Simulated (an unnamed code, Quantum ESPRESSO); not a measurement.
# Mode couplings of NiPt in the L10 ordering in a second program

What λ does ph.x give for NiPt in the L10 ordering, and how does it hang on the broadening? The first relaxation steps of the session are not shown, so no cell shown is the starting entry, unless a step says so.

Program: the unnamed code and Quantum ESPRESSO 7.5. Level of theory: DFT PBEsol, scalar-relativistic, plane waves, PAW, in the first sound run; inputs show where later runs differ. Results are calculated unless marked as measured.

The structure was built from a prototype and need not be the compound's stable phase.

## Step 1: The cell after earlier relaxation steps

It takes space group P4/mmm (No. 123, tetragonal). Conventional cell: a = 2.679 Å, b = 2.679 Å, c = 3.578 Å, α = 90.00°, β = 90.00°, γ = 90.00°. Nearest to Ni lie 8 Pt at 2.61 Å and 4 Ni at 2.68 Å. Nearest to Pt lie 8 Ni at 2.61 Å and 4 Pt at 2.68 Å. Farther neighbours are not listed.

## Step 2: Tight relaxation

Residual forces and stress shift phonon frequencies, so the cell is relaxed again, with tight thresholds and the mesh and smearing of this input. Earlier relaxation steps are not shown.

The input, input.yaml:

```yaml
crystal:
  lattice:
    - [2.6793026662, 0.0, 0.0]
    - [0.0, 2.6793026662, 0.0]
    - [0.0, 0.0, 3.5782753586]
  atoms:
    - { symbol: Ni, position: [0.0, 0.0, 0.0], spin: 0.78 }
    - { symbol: Pt, position: [0.5, 0.5, 0.5], spin: 0.37 }
kpoints:
  mp_grid: { grid: [12, 12, 8] }
hamiltonian:
  xc: pbesol
scf:
  occupations: { method: gaussian, width: 0.15 }
output:
  forces: true
  stress: true
  eigenvalues: true
  populations: true
magnetization:
  spin_polarized: true
relax:
  adjacent_minimum: "off"
  f_tol: 0.001
  max_steps: 60
  cell: { stress_tol: 0.01 }
```

Launch:

```bash
> dft run input.yaml --threads 4 --pin off --max-ram 8192MiB --backend cpu --events-out ev --progress --plain --runs-dir out
```

Numbers of over 12 decimals in the logs are rounded to 6 here.

What it wrote:

```text
[the first part of the log is left out]
  E_ewald      = -5754.009466
  E_core_change = 0.484270  (= ΣΔE_core)
  E_smearing   = -0.036457  (= −TS)
  E_closure    = 0.000000  (closes the sum)
  Σ components = -18188.978200   (vs F -18188.978200, Δ=0.00e0)
--- Forces (eV/Å), atoms counted from 1 ---
  atom   1  Ni    -0.00000000     0.00000000     0.00000000
  atom   2  Pt    -0.00000000    -0.00000000     0.00000000
  max |Σ_I F_I| component: 2.21e-29 eV/Å
--- Stress (GPa, compression-positive) ---
        0.003864       0.000000       0.000000
        0.000000       0.003864       0.000000
        0.000000       0.000000       0.004810
  P = ⅓ Tr σ = 0.0042 GPa (0.042 kbar)
--- Band table (eV; the first three rows and the last of 280) ---
  k-point 0 ↑: bands = ["-81.9053", "-77.3834", "-42.4890", "-42.3935", "-42.3935", "-31.5310", "-31.4366", "-31.4366", "11.3316", "14.9682", "15.0300", "18.1485", "18.1485", "18.9990", "19.6633", "20.1859", "21.1419", "21.2658", "21.2658", "24.0930", "32.1472", "33.2149", "33.2149"]
  k-point 1 ↑: bands = ["-81.9053", "-77.3834", "-42.4890", "-42.3934", "-42.3934", "-31.5333", "-31.4367", "-31.4367", "11.5407", "15.0212", "15.1136", "18.2233", "18.2233", "18.9137", "19.7076", "20.1004", "21.0704", "21.0704", "21.0903", "23.1330", "33.3454", "33.6576", "33.6576"]
  k-point 2 ↑: bands = ["-81.9052", "-77.3834", "-42.4889", "-42.3933", "-42.3933", "-31.5388", "-31.4368", "-31.4368", "12.1238", "15.1590", "15.3211", "18.4466", "18.4466", "18.6990", "19.8310", "19.8688", "20.5753", "20.5753", "20.9495", "21.2765", "34.8759", "34.8759", "35.7596"]
  k-point 139 ↓: bands = ["-81.0541", "-77.1590", "-41.6390", "-41.6292", "-41.6292", "-31.5431", "-31.5431", "-31.2354", "15.0830", "16.3993", "16.3993", "18.4730", "19.0317", "19.0317", "20.0743", "20.4001", "21.3096", "22.4352", "28.7854", "28.7854", "28.7920", "30.2262", "30.5778"]
--- Relaxed structure (2 steps of the walk, 2 accepted, 1 SCFs on fresh bases) ---
  F+E_penalty+E_count = -18188.97820036 eV   max|allowed force component| = 1.102e-29 eV/Å   (the final SCF, on the basis selected at the relaxed cell)
  cell:  # Å, volume = 25.6852 Å³
    - [2.679205, 0, 0]
    - [0, 2.679205, 0]
    - [0, 0, 3.578253]
  atoms:
    - { symbol: Ni, position: [0, 0, 0] }
    - { symbol: Pt, position: [0.5, 0.5, 0.5] }
--- Löwdin populations: 2 sites ---
  site symbol       q [e]    m [muB]
     0     Ni     17.6402     0.6647
     1     Pt     17.9830     0.3425
  spilling = 0.010467 (of n_electrons = 36.000000)
```

Elapsed: 9 s, on 4 threads of Arm Neoverse V2, shared host; peak memory 0.45 GiB; 33 s of CPU time.

Little changed from the start: no atom moved by 0.005 Å and no cell edge by 0.1 %.

This step gave:

```
magnetization          : 0.9772 μB
absolute magnetization : 1.051 μB
site moments           : 0.6884, 0.3174 μB
pressure               : 0.004179 GPa
volume per atom        : 12.84 Å³
metallic on mesh       : yes
gap on the k-mesh      : 0 eV
```

The largest force is now zero by symmetry and the largest stress component 0.0048 GPa.

## Step 3: Ground state with pw.x

ph.x needs a tightly converged ground state on the same k mesh; the cell is that of the step before.

This step: DFT PBEsol, scalar-relativistic, plane waves, GBRV ultrasoft pseudopotentials (Quantum ESPRESSO 7.5).

The input, pw.in:

```
 &control
    calculation='scf',
    prefix='x',
    outdir='./tmp',
    pseudo_dir='./pseudo',
    tprnfor=.true.,
    tstress=.true.,
 /
 &system
    ibrav=6,
    celldm(1)=5.06296343,
    celldm(3)=1.3355653,
    nat=2,
    ntyp=2,
    ecutwfc=52.0,
    ecutrho=416.0,
    occupations='smearing',
    smearing='fd',
    degauss=0.00734986,
    nbnd=27,
    nspin=2,
    starting_magnetization(1)=0.042,
    starting_magnetization(2)=0.022,
 /
 &electrons
    conv_thr=1.0d-11,
    mixing_beta=0.5,
 /
ATOMIC_SPECIES
 Ni     58.6934  Ni.upf
 Pt    195.0840  Pt.upf
ATOMIC_POSITIONS crystal
 Ni     0.000000000   0.000000000   0.000000000
 Pt     0.500000000   0.500000000   0.500000000
K_POINTS automatic
 8 8 6 0 0 0
```

Launch:

```bash
> OMP_NUM_THREADS=1 mpirun -n 4 pw.x -nk 4 -in pw.in > pw.x.log
```

What it wrote:

```text
Program PWSCF v.7.5

     This program is part of the open-source Quantum ESPRESSO suite
     for quantum simulation of materials; please cite
         "P. Giannozzi et al., J. Phys.:Condens. Matter 21 395502 (2009);
         "P. Giannozzi et al., J. Phys.:Condens. Matter 29 465901 (2017);
         "P. Giannozzi et al., J. Chem. Phys. 152 154105 (2020);
     in publications or presentations arising from this work. More details at

     G-vector sticks info
     --------------------
     sticks:   dense  smooth     PW     G-vecs:    dense   smooth      PW
     Sum         853     421    137                24855     8811    1617

     Using Slab Decomposition

     bravais-lattice index     =            6
     lattice parameter (alat)  =       5.0630  a.u.
     unit-cell volume          =     173.3323 (a.u.)^3
     number of atoms/cell      =            2
     number of atomic types    =            2
     number of electrons       =        34.00
     number of Kohn-Sham states=           27
     kinetic-energy cutoff     =      52.0000  Ry
     charge density cutoff     =     416.0000  Ry
     scf convergence threshold =      1.0E-11
     mixing beta               =       0.5000
     number of iterations used =            8  plain     mixing
     Exchange-correlation= SLA  PW   PSX  PSC
                           (   1   4  10   8   0   0   0)

     celldm(1)=   5.062963  celldm(2)=   0.000000  celldm(3)=   1.335565
     celldm(4)=   0.000000  celldm(5)=   0.000000  celldm(6)=   0.000000

     crystal axes: (cart. coord. in units of alat)
               a(1) = (   1.000000   0.000000   0.000000 )
               a(2) = (   0.000000   1.000000   0.000000 )
               a(3) = (   0.000000   0.000000   1.335565 )

     reciprocal axes: (cart. coord. in units 2 pi/alat)
               b(1) = (  1.000000  0.000000  0.000000 )
               b(2) = (  0.000000  1.000000  0.000000 )
               b(3) = (  0.000000  0.000000  0.748747 )

     PseudoPot. # 1 for Ni read from file:
     ./pseudo/Ni.upf
     Pseudo is Ultrasoft + core correction, Zval = 18.0
     Using radial grid of  865 points,  6 beta functions with:
                l(1) =   0
                l(2) =   0
                l(3) =   1
                l(4) =   1
                l(5) =   2
                l(6) =   2
     Q(r) pseudized with 10 coefficients,  rinner =    0.980   0.980   0.980
                                                       0.980   0.980

     PseudoPot. # 2 for Pt read from file:
     ./pseudo/Pt.upf
     Pseudo is Ultrasoft + core correction, Zval = 16.0
     Using radial grid of  985 points,  6 beta functions with:
                l(1) =   0
                l(2) =   0
                l(3) =   1
                l(4) =   1
                l(5) =   2
                l(6) =   2
     Q(r) pseudized with  8 coefficients,  rinner =    1.300   1.300   1.300
                                                       1.300   1.300

     atomic species   valence    mass     pseudopotential
     Ni               18.00    58.69340     Ni( 1.00)
     Pt               16.00   195.08400     Pt( 1.00)

     Starting magnetic structure
     atomic species   magnetization
     Ni              0.042
     Pt              0.022

     16 Sym. Ops., with inversion, found

   Cartesian axes

     site n.     atom                  positions (alat units)
         1        Ni     tau(   1) = (   0.0000000   0.0000000   0.0000000  )
         2        Pt     tau(   2) = (   0.5000000   0.5000000   0.6677827  )

     number of k points=    60  Fermi-Dirac smearing, width (Ry)=  0.0073
                       cart. coord. in units 2pi/alat
        k(    1) = (   0.0000000   0.0000000   0.0000000), wk =   0.0026042
        k(    2) = (   0.0000000   0.0000000   0.1247911), wk =   0.0052083
        k(    3) = (   0.0000000   0.0000000   0.2495822), wk =   0.0052083
        k(    4) = (   0.0000000   0.0000000  -0.3743733), wk =   0.0026042
        k(    5) = (   0.0000000   0.1250000   0.0000000), wk =   0.0104167
        k(    6) = (   0.0000000   0.1250000   0.1247911), wk =   0.0208333
        k(    7) = (   0.0000000   0.1250000   0.2495822), wk =   0.0208333
        k(    8) = (   0.0000000   0.1250000  -0.3743733), wk =   0.0104167
        k(    9) = (   0.0000000   0.2500000   0.0000000), wk =   0.0104167
        k(   10) = (   0.0000000   0.2500000   0.1247911), wk =   0.0208333
        k(   11) = (   0.0000000   0.2500000   0.2495822), wk =   0.0208333
        k(   12) = (   0.0000000   0.2500000  -0.3743733), wk =   0.0104167
        k(   13) = (   0.0000000   0.3750000   0.0000000), wk =   0.0104167
        k(   14) = (   0.0000000   0.3750000   0.1247911), wk =   0.0208333
        k(   15) = (   0.0000000   0.3750000   0.2495822), wk =   0.0208333
        k(   16) = (   0.0000000   0.3750000  -0.3743733), wk =   0.0104167
[...]
k(   53) = (   0.3750000  -0.5000000   0.0000000), wk =   0.0104167
        k(   54) = (   0.3750000  -0.5000000   0.1247911), wk =   0.0208333
        k(   55) = (   0.3750000  -0.5000000   0.2495822), wk =   0.0208333
        k(   56) = (   0.3750000  -0.5000000  -0.3743733), wk =   0.0104167
        k(   57) = (  -0.5000000  -0.5000000   0.0000000), wk =   0.0026042
        k(   58) = (  -0.5000000  -0.5000000   0.1247911), wk =   0.0052083
        k(   59) = (  -0.5000000  -0.5000000   0.2495822), wk =   0.0052083
        k(   60) = (  -0.5000000  -0.5000000  -0.3743733), wk =   0.0026042

     Dense  grid:    24855 G-vectors     FFT dimensions: (  36,  36,  45)

     Smooth grid:     8811 G-vectors     FFT dimensions: (  24,  24,  32)

     Check: negative core charge=   -0.000006
     Generating pointlists ...
     new r_m :   0.4012 (alat units)  2.0312 (a.u.) for type    1
     new r_m :   0.4012 (alat units)  2.0312 (a.u.) for type    2

     Initial potential from superposition of free atoms

     starting charge      31.5000, renormalised to      34.0000

     negative rho (up, down):  1.005E-01 9.613E-02
     Starting wfcs are   25 randomized atomic wfcs +    2 random wfcs

     Self-consistent Calculation

     iteration #  1     ecut=    52.00 Ry     beta= 0.50
     Davidson diagonalization with overlap
     ethr =  1.00E-02,  avg # of iterations =  5.2

     negative rho (up, down):  9.079E-02 8.835E-02

     total energy              =    -541.95062768 Ry
     estimated scf accuracy    <      23.88302021 Ry

     total magnetization       =     0.39 Bohr mag/cell
[...]
iteration #  7     ecut=    52.00 Ry     beta= 0.50
     Davidson diagonalization with overlap
     ethr =  2.08E-05,  avg # of iterations =  2.0

     negative rho (up, down):  8.746E-02 8.603E-02

     total energy              =    -553.65732994 Ry
     estimated scf accuracy    <       0.00058014 Ry

     total magnetization       =     0.56 Bohr mag/cell
     absolute magnetization    =     0.59 Bohr mag/cell

     iteration #  8     ecut=    52.00 Ry     beta= 0.50
     Davidson diagonalization with overlap
     ethr =  1.71E-06,  avg # of iterations =  2.1

     negative rho (up, down):  8.746E-02 8.593E-02

     total energy              =    -553.65782258 Ry
     estimated scf accuracy    <       0.00481629 Ry

     total magnetization       =     0.61 Bohr mag/cell
     absolute magnetization    =     0.65 Bohr mag/cell

     iteration #  9     ecut=    52.00 Ry     beta= 0.50
     Davidson diagonalization with overlap
     ethr =  1.71E-06,  avg # of iterations =  1.0

     negative rho (up, down):  8.758E-02 8.584E-02

     total energy              =    -553.65820015 Ry
     estimated scf accuracy    <       0.00781280 Ry

     total magnetization       =     0.68 Bohr mag/cell
     absolute magnetization    =     0.71 Bohr mag/cell

     iteration # 10     ecut=    52.00 Ry     beta= 0.50
     Davidson diagonalization with overlap
     ethr =  1.71E-06,  avg # of iterations =  1.0

     negative rho (up, down):  8.592E-02 8.696E-02

     total energy              =    -553.63644865 Ry
     estimated scf accuracy    <       0.01122699 Ry

     total magnetization       =     0.78 Bohr mag/cell
     absolute magnetization    =     0.82 Bohr mag/cell

     iteration # 11     ecut=    52.00 Ry     beta= 0.50
     Davidson diagonalization with overlap
     ethr =  1.71E-06,  avg # of iterations =  3.1

     negative rho (up, down):  8.673E-02 8.636E-02

     total energy              =    -553.64663597 Ry
     estimated scf accuracy    <       0.04481027 Ry

     total magnetization       =    -0.72 Bohr mag/cell
     absolute magnetization    =     0.76 Bohr mag/cell

     iteration # 12     ecut=    52.00 Ry     beta= 0.50
     Davidson diagonalization with overlap
     ethr =  1.71E-06,  avg # of iterations =  2.5

     negative rho (up, down):  8.659E-02 8.645E-02

     total energy              =    -553.65646763 Ry
     estimated scf accuracy    <       0.00005467 Ry

     total magnetization       =     0.09 Bohr mag/cell
     absolute magnetization    =     0.09 Bohr mag/cell

     iteration # 13     ecut=    52.00 Ry     beta= 0.50
     Davidson diagonalization with overlap
     ethr =  1.61E-07,  avg # of iterations =  1.8

     negative rho (up, down):  8.653E-02 8.653E-02

     total energy              =    -553.65655698 Ry
     estimated scf accuracy    <       0.00004443 Ry

     total magnetization       =    -0.00 Bohr mag/cell
     absolute magnetization    =     0.01 Bohr mag/cell

     iteration # 14     ecut=    52.00 Ry     beta= 0.50
     Davidson diagonalization with overlap
     ethr =  1.31E-07,  avg # of iterations =  1.0

     negative rho (up, down):  8.651E-02 8.652E-02

     total energy              =    -553.65656518 Ry
     estimated scf accuracy    <       0.00000183 Ry

     total magnetization       =    -0.03 Bohr mag/cell
     absolute magnetization    =     0.04 Bohr mag/cell

     iteration # 15     ecut=    52.00 Ry     beta= 0.50
     Davidson diagonalization with overlap
     ethr =  5.39E-09,  avg # of iterations =  2.0

     negative rho (up, down):  8.653E-02 8.651E-02

     total energy              =    -553.65656218 Ry
     estimated scf accuracy    <       0.00000084 Ry

     total magnetization       =    -0.02 Bohr mag/cell
     absolute magnetization    =     0.02 Bohr mag/cell

     iteration # 16     ecut=    52.00 Ry     beta= 0.50
     Davidson diagonalization with overlap
     ethr =  2.48E-09,  avg # of iterations =  2.0

     negative rho (up, down):  8.652E-02 8.651E-02

     total energy              =    -553.65656829 Ry
     estimated scf accuracy    <       0.00000040 Ry

     total magnetization       =     0.01 Bohr mag/cell
     absolute magnetization    =     0.01 Bohr mag/cell

     iteration # 17     ecut=    52.00 Ry     beta= 0.50
     Davidson diagonalization with overlap
     ethr =  1.18E-09,  avg # of iterations =  1.0

     negative rho (up, down):  8.652E-02 8.651E-02

     total energy              =    -553.65656807 Ry
     estimated scf accuracy    <       0.00000014 Ry

     total magnetization       =     0.00 Bohr mag/cell
     absolute magnetization    =     0.00 Bohr mag/cell

     iteration # 18     ecut=    52.00 Ry     beta= 0.50
     Davidson diagonalization with overlap
     ethr =  4.11E-10,  avg # of iterations =  1.7

     negative rho (up, down):  8.652E-02 8.652E-02

     total energy              =    -553.65656824 Ry
     estimated scf accuracy    <       0.00000001 Ry

     total magnetization       =     0.00 Bohr mag/cell
     absolute magnetization    =     0.00 Bohr mag/cell

     iteration # 19     ecut=    52.00 Ry     beta= 0.50
     Davidson diagonalization with overlap
     ethr =  3.48E-11,  avg # of iterations =  1.1

     negative rho (up, down):  8.652E-02 8.652E-02

     total energy              =    -553.65656824 Ry
     estimated scf accuracy    <          9.0E-10 Ry

     total magnetization       =     0.00 Bohr mag/cell
     absolute magnetization    =     0.00 Bohr mag/cell

     iteration # 20     ecut=    52.00 Ry     beta= 0.50
     Davidson diagonalization with overlap
     ethr =  2.65E-12,  avg # of iterations =  2.3

     negative rho (up, down):  8.652E-02 8.652E-02

     total energy              =    -553.65656824 Ry
     estimated scf accuracy    <          7.3E-11 Ry

     total magnetization       =     0.00 Bohr mag/cell
     absolute magnetization    =     0.00 Bohr mag/cell

     iteration # 21     ecut=    52.00 Ry     beta= 0.50
     Davidson diagonalization with overlap
     ethr =  2.13E-13,  avg # of iterations =  2.6

     negative rho (up, down):  8.652E-02 8.652E-02

     Magnetic moment per site  (integrated on atomic sphere of radius R)
     atom   1 (R=0.401)  charge= 16.9423  magn= -0.0000
     atom   2 (R=0.401)  charge= 13.5383  magn= -0.0000

     End of self-consistent calculation

     Number of k-points >= 100: set verbosity='high' to print the bands.

     the Fermi energy is    20.6537 ev

!    total energy              =    -553.65656825 Ry
     estimated scf accuracy    <          6.2E-13 Ry
     smearing contrib. (-TS)   =      -0.00934511 Ry
     internal energy E=F+TS    =    -553.64722314 Ry

     The total energy is F=E-TS. E is the sum of the following terms:
     one-electron contribution =    -221.57023806 Ry
     hartree contribution      =     137.71096835 Ry
     xc contribution           =     -91.89129158 Ry
     ewald contribution        =    -377.89666185 Ry

     total magnetization       =    -0.00 Bohr mag/cell
     absolute magnetization    =     0.00 Bohr mag/cell

     convergence has been achieved in  21 iterations

     negative rho (up, down):  8.652E-02 8.652E-02

     Forces acting on atoms (cartesian axes, Ry/au):

     atom    1 type  1   force =     0.00000000    0.00000000    0.00000000
     atom    2 type  2   force =     0.00000000    0.00000000    0.00000000

     Total force =     0.000000     Total SCF correction =     0.000000

     Computing stress (Cartesian axis) and pressure

     negative rho (up, down):  8.652E-02 8.652E-02
          total   stress  (Ry/bohr**3)                   (kbar)     P=      -14.53
  -0.00002394   0.00000000   0.00000000           -3.52        0.00        0.00
   0.00000000  -0.00002394   0.00000000            0.00       -3.52        0.00
   0.00000000   0.00000000  -0.00024838            0.00        0.00      -36.54

     Writing all to output data dir ./tmp/x.save/ :
     XML data file, charge density, pseudopotentials, collected wavefunctions

   JOB DONE.
```

Numbers from this step:

```yaml
pressure: -1.453 GPa
```

With these potentials, mesh and smearing the cell is at -1.5 GPa.

(Continued in part 2 of 4.)

[Logs are printed without paths, hosts, clocks, repeated set-up lines and the standing remarks that a program may print on its own settings, such as how far it seeks lower states.]

[Hosts, paths, dates, database ids (printed as entryN), source tags and the programs' standing remarks are cut or masked in the printed files.]
